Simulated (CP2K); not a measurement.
# Near-edge X-ray absorption of water pentamer by TDDFT

Wanted: line positions and strengths at the O K edge of water pentamer.

Main program and level: CP2K 2026.2; linear-response TDDFT with core-valence separation, all-electron GAPW.

## 1. The starting structure

Bond lengths: O1–H6 0.992 Å, O1–H7 0.973 Å, O2–H8 0.973 Å, O2–H9 0.992 Å, O3–H10 0.992 Å, O3–H11 0.972 Å, O4–H12 0.972 Å, O4–H13 0.992 Å, O5–H14 0.992 Å, O5–H15 0.973 Å. Angles: H6–O1–H7 99.4°, H8–O2–H9 99.4°, H10–O3–H11 99.4°, H12–O4–H13 99.4°, H14–O5–H15 99.3°.

## 2. Geometry

The start structure is a rough guess, built from the bonding pattern.

run.inp reads:

```
&GLOBAL
  PROJECT mol
  RUN_TYPE GEO_OPT
  PRINT_LEVEL LOW
  PREFERRED_DIAG_LIBRARY SCALAPACK
&END GLOBAL
&MOTION
  &GEO_OPT
    OPTIMIZER BFGS
    MAX_ITER 160
    MAX_FORCE 1.0E-3
    RMS_FORCE 6.0E-4
    MAX_DR 2.0E-2
    RMS_DR 1.0E-2
  &END GEO_OPT
&END MOTION
&FORCE_EVAL
  &DFT
    BASIS_SET_FILE_NAME BASIS_MOLOPT_UZH
    POTENTIAL_FILE_NAME POTENTIAL_UZH
    CHARGE 0
    &MGRID
      CUTOFF 320
      REL_CUTOFF 40
    &END MGRID
    &SCF
      EPS_SCF 1.0E-6
      MAX_SCF 60
    &END SCF
    &XC
      &XC_FUNCTIONAL PBE
      &END XC_FUNCTIONAL
    &END XC
  &END DFT
  &SUBSYS
    &CELL
      ABC 13 13 13
      PERIODIC XYZ
    &END CELL
    &TOPOLOGY
      &CENTER_COORDINATES
      &END CENTER_COORDINATES
    &END TOPOLOGY
    &COORD
      O    -2.062600   -0.746700    0.640700
      O    -1.111100   -0.678100   -1.877000
      O     1.957700    0.889200    0.765400
      O     1.136200    0.804400   -1.803000
      O     0.041900   -0.286200    2.259800
      H    -1.688000   -0.795900   -0.276600
      H    -3.000200   -0.609400    0.421700
      H    -0.931500   -1.128200   -2.720300
      H    -0.328000   -0.069700   -1.848100
      H     1.240400    0.456800    1.297200
      H     2.570900    1.120500    1.483700
      H     1.701700    1.519600   -2.141100
      H     1.453900    0.776100   -0.863600
      H    -0.744300   -0.395800    1.664800
      H    -0.237000   -0.856800    2.996300
    &END COORD
    &KIND O
      BASIS_SET TZV2P-MOLOPT-PBE-GTH-q6
      POTENTIAL GTH-PBE-q6
    &END KIND
    &KIND H
      BASIS_SET TZV2P-MOLOPT-PBE-GTH-q1
      POTENTIAL GTH-PBE-q1
    &END KIND
  &END SUBSYS
&END FORCE_EVAL
```

Run with:

```console
$ OMP_NUM_THREADS=2 cp2k.psmp -i run.inp -o run.out
```

Numbers of over 12 decimals in the logs are rounded to 6 here.

The log of the run:

```text
 [... set-up and first SCF ...]
    13 DIIS/Diag.  0.14E-05    1.5     0.00000047       -86.1521549422 -1.05E-12
  *** SCF run converged in    13 steps ***
  Electronic density on regular grids:        -40.0000000319       -0.0000000319
  Core density on regular grids:               39.9999999987       -0.0000000013
  Total charge density on r-space grids:       -0.0000000332
  Total charge density g-space grids:          -0.0000000332
  Overlap energy of the core charge distribution:               1.49991e-07
[...]
Total charge density on r-space grids:        0.0000002872
  Total charge density g-space grids:           0.0000002872
  Overlap energy of the core charge distribution:               1.45688e-07
  Self energy of the core charge distribution:               -221.771368
  Core Hamiltonian energy:                                     64.563766
  Hartree energy:                                              92.207912
  Exchange-correlation energy:                                -21.167520
  Total energy:                                               -86.167210
 ENERGY| Total FORCE_EVAL ( QS ) energy [hartree]            -86.167210
```

Elapsed: 9.8 min, on 2 threads of Arm Neoverse V1, shared host; peak memory 1.2 GiB.

The optimisation converged. Bond lengths (Å): O–H 0.968 to 1.005.

## 3. O K edge, PBEh(45%), aug-cc-pVDZ

These atoms are excited: O1 (bonded to 2 H, gives 1 H bond, takes 1), O2 (bonded to 2 H, gives 1 H bond, takes 1), O3 (bonded to 2 H, gives 1 H bond, takes 1) and O4 (bonded to 2 H, gives 1 H bond, takes 1).

run.inp reads:

```
&GLOBAL
  PROJECT mol
  RUN_TYPE ENERGY
  PRINT_LEVEL LOW
  PREFERRED_DIAG_LIBRARY SCALAPACK
&END GLOBAL
&FORCE_EVAL
  &DFT
    BASIS_SET_FILE_NAME EMSL_BASIS_SETS
    POTENTIAL_FILE_NAME POTENTIAL
    AUTO_BASIS RI_XAS MEDIUM
    CHARGE 0
    &MGRID
      CUTOFF 300
      REL_CUTOFF 50
      NGRIDS 5
    &END MGRID
    &QS
      METHOD GAPW
    &END QS
    &POISSON
      PERIODIC NONE
      PSOLVER WAVELET
    &END POISSON
    &SCF
      SCF_GUESS ATOMIC
      EPS_SCF 1.0E-07
      MAX_SCF 60
    &END SCF
    &XC
      &XC_FUNCTIONAL
        &HYB_GGA_XC_PBEH
          _BETA 0.45
        &END HYB_GGA_XC_PBEH
      &END XC_FUNCTIONAL
      &HF
        FRACTION 0.45
        &MEMORY
          MAX_MEMORY 4800
        &END MEMORY
      &END HF
    &END XC
    &XAS_TDP
      &DONOR_STATES
        DEFINE_EXCITED BY_INDEX
        ATOM_LIST 1 2 3 4
        STATE_TYPES 1s 1s 1s 1s
        N_SEARCH 5
        LOCALIZE
      &END DONOR_STATES
      TAMM_DANCOFF T
      N_EXCITED 24
      GRID O 150 200
      &KERNEL
        RI_REGION 3
        &XC_FUNCTIONAL
          &HYB_GGA_XC_PBEH
            _BETA 0.45
          &END HYB_GGA_XC_PBEH
        &END XC_FUNCTIONAL
        &EXACT_EXCHANGE
          FRACTION 0.45
        &END EXACT_EXCHANGE
      &END KERNEL
    &END XAS_TDP
    &LOCALIZE
    &END LOCALIZE
  &END DFT
  &SUBSYS
    &CELL
      ABC 14 14 14
      PERIODIC NONE
    &END CELL
    &TOPOLOGY
      &CENTER_COORDINATES
      &END CENTER_COORDINATES
    &END TOPOLOGY
    &COORD
      O    -2.015535   -0.978933    0.552894
      O    -1.111951   -0.620777   -1.970145
      O     1.946496    0.912002    0.823724
      O     1.147716    0.824231   -1.787959
      O    -0.115586   -0.168053    2.270494
      H    -1.706903   -0.860826   -0.395564
      H    -2.831567   -0.457741    0.616343
      H    -0.869601   -1.444329   -2.421705
      H    -0.267296   -0.082113   -1.932477
      H     1.246659    0.531140    1.427035
      H     2.706934    1.144779    1.375295
      H     1.114712    1.740523   -2.106299
      H     1.512438    0.882954   -0.862836
      H    -0.837772   -0.451159    1.632225
      H     0.081254   -0.971701    2.778975
    &END COORD
    &KIND O
      BASIS_SET aug-cc-pVDZ
      POTENTIAL ALL
    &END KIND
    &KIND H
      BASIS_SET aug-cc-pVDZ
      POTENTIAL ALL
    &END KIND
  &END SUBSYS
&END FORCE_EVAL
```

The log of the run:

```text
[banner, memory and clock lines left out]
 [... set-up lines ...]
 [... banner ...]
 TOTAL NUMBERS AND MAXIMUM NUMBERS
  Total number of            - Atomic kinds:                                   2
                             - Atoms:                                         15
                             - Shell sets:                                    90
                             - Shells:                                        95
                             - Primitive Cartesian functions:                155
                             - Cartesian basis functions:                    215
                             - Spherical basis functions:                    205
  Maximum angular momentum of the orbital basis functions:                     2
 SCF PARAMETERS         Density guess:                                    ATOMIC
                        max_scf:                                              60
                        max_scf_history:                                       0
                        max_diis:                                              4
                        eps_scf:                                        1.00E-07
                        eps_scf_history:                                0.00E+00
                        eps_diis:                                       1.00E-01
                        eps_eigval:                                     1.00E-05
                        level_shift [a.u.]:                             0.000000
                        Mixing method:                           DIRECT_P_MIXING
                        No outer SCF
 Extrapolation method: initial_guess
 Number of electrons:                                                         50
 Number of occupied orbitals:                                                 25
 Number of molecular orbitals:                                                25
 Number of orbital functions:                                                205
 Number of independent orbital functions:                                    205
 SCF WAVEFUNCTION OPTIMIZATION
  Step     Update method      Time    Convergence         Total energy    Change
     1 P_Mix/Diag. 0.40E+00   17.5     0.40524843      -381.7761127262 -3.82E+02
     2 P_Mix/Diag. 0.40E+00    4.8     0.24824878      -381.6839626635  9.22E-02
     3 P_Mix/Diag. 0.40E+00    4.7     0.15285806      -381.7033064724 -1.93E-02
     4 P_Mix/Diag. 0.40E+00    4.7     0.09432664      -381.7477760666 -4.45E-02
     5 DIIS/Diag.  0.50E-02    4.7     0.06058541      -381.7868013193 -3.90E-02
     6 DIIS/Diag.  0.19E-02    4.6     0.00229650      -381.8637810169 -7.70E-02
     7 DIIS/Diag.  0.51E-02    4.3     0.00370011      -381.8637085395  7.25E-05
     8 DIIS/Diag.  0.20E-03    4.3     0.00025921      -381.8637946944 -8.62E-05
     9 DIIS/Diag.  0.16E-03    4.4     0.00009216      -381.8637947587 -6.43E-08
    10 DIIS/Diag.  0.12E-04    4.4     0.00000366      -381.8637948161 -5.74E-08
    11 DIIS/Diag.  0.40E-05    4.5     0.00000239      -381.8637948164 -2.66E-10
    12 DIIS/Diag.  0.21E-05    4.4     0.00000096      -381.8637948164 -3.69E-11
    13 DIIS/Diag.  0.18E-05    4.3     0.00000051      -381.8637948164 -9.66E-13
    14 DIIS/Diag.  0.92E-07    4.4     0.00000004      -381.8637948164 -1.76E-12
  *** SCF run converged in    14 steps ***
  Electronic density on regular grids:        -40.6406257699        9.3593742301
  Core density on regular grids:               50.0000000000       -0.0000000000
  Hard and soft densities (Lebedev):         -188.0251355828     -178.6657596972
  Total Rho_soft + Rho1_hard - Rho1_soft      -50.0000016555
  Total charge density (r-space):              -0.0000016555
  Total Rho_soft + Rho0_soft (g-space):        -0.0000017769
  Overlap energy of the core charge distribution:               2.43951e-07
  Self energy of the core charge distribution:               -378.655341
  Core Hamiltonian energy:                                    -27.208070
  Hartree energy:                                             110.367402
  Exchange-correlation energy:                                -12.700300
  Hartree-Fock Exchange energy:                               -20.076217
  GAPW| Exc from hard and soft atomic rho1:                   -13.475211
  GAPW| local Eh = 1 center integrals:                        -40.116058
  Total energy:                                              -381.863795
  !===========================================================================!
  !                              XAS TDP                                      !
  !    Starting TDDFPT driven X-rays absorption spectroscopy calculations     !
  !===========================================================================!
  # Create and initialize the XAS_TDP environment
 LOCALIZE| The spread relative to a set of orbitals is computed
 LOCALIZE| Orbitals to be localized: Those with index between          1 and        5
 LOCALIZE| Spread defined by the Berry phase operator
 LOCALIZE| Optimal unitary transformation generated by Jacobi algorithm
  XAS_TDP| Reference calculation: Restricted Closed-Shell Kohn-Sham
  XAS_TDP| Tamm-Dancoff Approximation (TDA): On
  XAS_TDP| Transition Dipole Representation: VELOCITY
  XAS_TDP| EPS_PGF_XAS: 1.0E-05 (= EPS_PGF_ORB)
  XAS_TDP| EPS_FILTER: 1.0E-10
  XAS_TDP| Radial Grid(s) Info: Kind,  na,  nr
                                   O, 150, 200
  XAS_TDP| RI Region's Radius:  3.00 Ang
  XAS_TDP| XC Kernel Functional(s) used for the kernel:
 [... set-up lines ...]
  XAS_TDP| Exact Exchange Kernel: Yes
  EXACT_EXCHANGE| Scale: 0.450
  EXACT_EXCHANGE| Potential : Coulomb
  EXACT_EXCHANGE| EPS_SCREENING: 1.0E-08
  XAS_TDP| Overlap matrix occupation:  1.00
  # Localizing core orbitals for better identification
    Spread Functional     sum_in -w_i ln(|z_in|^2)    sum_in w_i(1-|z_in|^2)
                          sum_in w_i(1-|z_in|^2)/n
    Initial Spread (Berry) :                 0.2798219179        0.2796734392
                                             0.0559346878
    Localization by iterative Jacobi rotation
    Localization  for spin   1 converged in      2 iterations
    Spread Functional     sum_in -w_i ln(|z_in|^2)    sum_in w_i(1-|z_in|^2)
                          sum_in w_i(1-|z_in|^2)/n
    Total Spread (Berry) :                   0.2674141251        0.2672797225
                                             0.0534559445
  # Diagonalize localized MOs wrt the KS matrix in the subspace of each excited
    atom for better donor state identification.
  # Assign the relevant subset of the    5  lowest energy MOs to excited atoms
                    Associated    Associated        Distance to   MO spread (Ang^2)
  Spin  MO index    atom index     atom kind    MO center (Ang)   -w_i ln(|z_ij|^2)
     1         1             4             O          9.943E-05           1.498E-02
     1         2             1             O          9.958E-05           1.498E-02
     1         3             2             O          9.975E-05           1.498E-02
     1         4             3             O          9.260E-05           1.498E-02
  # Integrating the xc kernel on the atomic grids ...
      Excited atom, natoms in RI_REGION:
                 1                    6
                 2                    6
                 3                    6
                 4                    6
  # Computing the RI 3-center Coulomb integrals ...
  # Computing the RI 3-center Exchange integrals for batch    1(/   2) of 2 atoms of kind: O
  # Start of calculations for donor state of type 1s for atom   2 of kind O
    The following localized MO(s) have been associated with the donor state(s)
    based on the overlap with the components of a minimal STO basis:
                                             Spin   MO index     overlap(sum)
                                                1          3          0.99762
    The next best overlap for spin 1 is 0.00000 for MO with index    1
    Mulliken population analysis retricted to the associated MO(s) yields:
                                                  Spin  MO index     charge
                                                     1         3      0.998
    Calculations done:
    First singlet XAS excitation energy (eV):                530.006136
  # Start of calculations for donor state of type 1s for atom   3 of kind O
    The following localized MO(s) have been associated with the donor state(s)
    based on the overlap with the components of a minimal STO basis:
                                             Spin   MO index     overlap(sum)
                                                1          4          0.99754
    The next best overlap for spin 1 is 0.00000 for MO with index    1
    Mulliken population analysis retricted to the associated MO(s) yields:
                                                  Spin  MO index     charge
                                                     1         4      0.998
    Calculations done:
    First singlet XAS excitation energy (eV):                529.893016
  # Computing the RI 3-center Exchange integrals for batch    2(/   2) of 2 atoms of kind: O
  # Start of calculations for donor state of type 1s for atom   1 of kind O
    The following localized MO(s) have been associated with the donor state(s)
    based on the overlap with the components of a minimal STO basis:
                                             Spin   MO index     overlap(sum)
                                                1          2          0.99761
    The next best overlap for spin 1 is 0.00000 for MO with index    1
    Mulliken population analysis retricted to the associated MO(s) yields:
                                                  Spin  MO index     charge
                                                     1         2      0.998
    Calculations done:
    First singlet XAS excitation energy (eV):                530.015005
  # Start of calculations for donor state of type 1s for atom   4 of kind O
    The following localized MO(s) have been associated with the donor state(s)
    based on the overlap with the components of a minimal STO basis:
                                             Spin   MO index     overlap(sum)
                                                1          1          0.99762
    The next best overlap for spin 1 is 0.00000 for MO with index    1
    Mulliken population analysis retricted to the associated MO(s) yields:
                                                  Spin  MO index     charge
                                                     1         1      0.998
    Calculations done:
    First singlet XAS excitation energy (eV):                530.058672
  !===========================================================================!
  !     End of TDDFPT driven X-rays absorption spectroscopy calculations      !
  !===========================================================================!
 ENERGY| Total FORCE_EVAL ( QS ) energy [hartree]           -381.863795
```

The job ended after 93 s (2 threads; peak memory 2.2 GiB).

205 basis functions. The leading line of an atom is its first one with 35 % of the strongest within 2.5 eV of its lowest line over the strength cut. The first lines with a strength over 0.0015, states within 0.01 eV together:

| atom | energy (eV) | states | strength, one atom |
| --- | --- | --- | --- |
| O1 (bonded to 2 H, gives 1 H bond, takes 1) | 530.01 | 1 | 0.0139 |
|  | 531.52 | 1 | 0.0077 |
|  | 531.85 | 1 | 0.0049 |
|  | 532.18 | 1 | 0.0029 |
|  | 532.74 | 1 | 0.0025 |
|  | 532.95 | 1 | 0.0064 |
|  | 533.16 | 1 | 0.0021 |
| O2 (bonded to 2 H, gives 1 H bond, takes 1) | 530.01 | 1 | 0.0137 |
|  | 531.51 | 1 | 0.0080 |
|  | 531.84 | 1 | 0.0048 |
|  | 532.17 | 1 | 0.0026 |
|  | 532.85 | 1 | 0.0060 |
|  | 532.88 | 1 | 0.0025 |
|  | 533.12 | 1 | 0.0023 |
| O3 (bonded to 2 H, gives 1 H bond, takes 1) | 529.89 | 1 | 0.0129 |
|  | 531.49 | 1 | 0.0071 |
|  | 531.74 | 1 | 0.0057 |
|  | 532.43 | 1 | 0.0047 |
|  | 532.50 | 1 | 0.0031 |
|  | 532.86 | 1 | 0.0024 |
|  | 533.02 | 1 | 0.0018 |
| O4 (bonded to 2 H, gives 1 H bond, takes 1) | 530.06 | 1 | 0.0140 |
|  | 531.65 | 1 | 0.0083 |
|  | 531.93 | 1 | 0.0052 |
|  | 532.40 | 1 | 0.0037 |
|  | 532.92 | 1 | 0.0027 |
|  | 533.00 | 1 | 0.0030 |
|  | 533.15 | 1 | 0.0043 |

On this uncorrected scale the thresholds (GW2X ionisation energy less its shift, from the run below) lie at O1 533.0, O2 532.9, O3 532.9 and O4 533.1 eV; lines above them are discretised continuum.

Broadened with Gaussians of full width 0.5 eV, alike atoms added (oscillator strength per eV; rows of zeros left out):

| E (eV) | sum | O1 | O2 | O3 |
| --- | --- | --- | --- | --- |
| 529.50 | 0.008 | 0.001 | 0.002 | 0.004 |
| 529.75 | 0.053 | 0.012 | 0.012 | 0.019 |
| 530.00 | 0.098 | 0.026 | 0.026 | 0.021 |
| 530.25 | 0.051 | 0.014 | 0.013 | 0.006 |
| 530.50 | 0.007 | 0.002 | 0.002 | 0.000 |
| 531.00 | 0.003 | 0.001 | 0.001 | 0.001 |
| 531.25 | 0.024 | 0.007 | 0.007 | 0.008 |
| 531.50 | 0.066 | 0.017 | 0.018 | 0.019 |
| 531.75 | 0.072 | 0.017 | 0.017 | 0.017 |
| 532.00 | 0.046 | 0.012 | 0.011 | 0.007 |
| 532.25 | 0.032 | 0.007 | 0.006 | 0.010 |
| 532.50 | 0.034 | 0.006 | 0.006 | 0.015 |
| 532.75 | 0.050 | 0.013 | 0.015 | 0.012 |
| 533.00 | 0.067 | 0.018 | 0.018 | 0.012 |
| 533.25 | 0.062 | 0.013 | 0.014 | 0.017 |
| 533.50 | 0.058 | 0.015 | 0.016 | 0.017 |
| 533.75 | 0.063 | 0.021 | 0.016 | 0.014 |
| 534.00 | 0.070 | 0.019 | 0.013 | 0.017 |
| 534.25 | 0.098 | 0.017 | 0.019 | 0.030 |
| 534.50 | 0.127 | 0.024 | 0.031 | 0.037 |
| 534.75 | 0.087 | 0.025 | 0.025 | 0.022 |
| 535.00 | 0.061 | 0.020 | 0.017 | 0.014 |
| 535.25 | 0.053 | 0.014 | 0.013 | 0.013 |
| 535.50 | 0.041 | 0.009 | 0.010 | 0.013 |
| 535.75 | 0.054 | 0.013 | 0.015 | 0.015 |
| 536.00 | 0.069 | 0.021 | 0.017 | 0.012 |
| 536.25 | 0.052 | 0.016 | 0.014 | 0.007 |
| 536.50 | 0.033 | 0.011 | 0.011 | 0.004 |

(Part 1 of 2 ends here.)

[Banner, clock and machine lines of the logs are left out without a mark of their own.]

[Logs are printed without paths, hosts, clocks, repeated set-up lines and the standing remarks that a program may print on its own settings, such as how far it seeks lower states.]

[Hosts, paths, dates, database ids (printed as entryN), source tags and the programs' standing remarks are cut or masked in the printed files.]
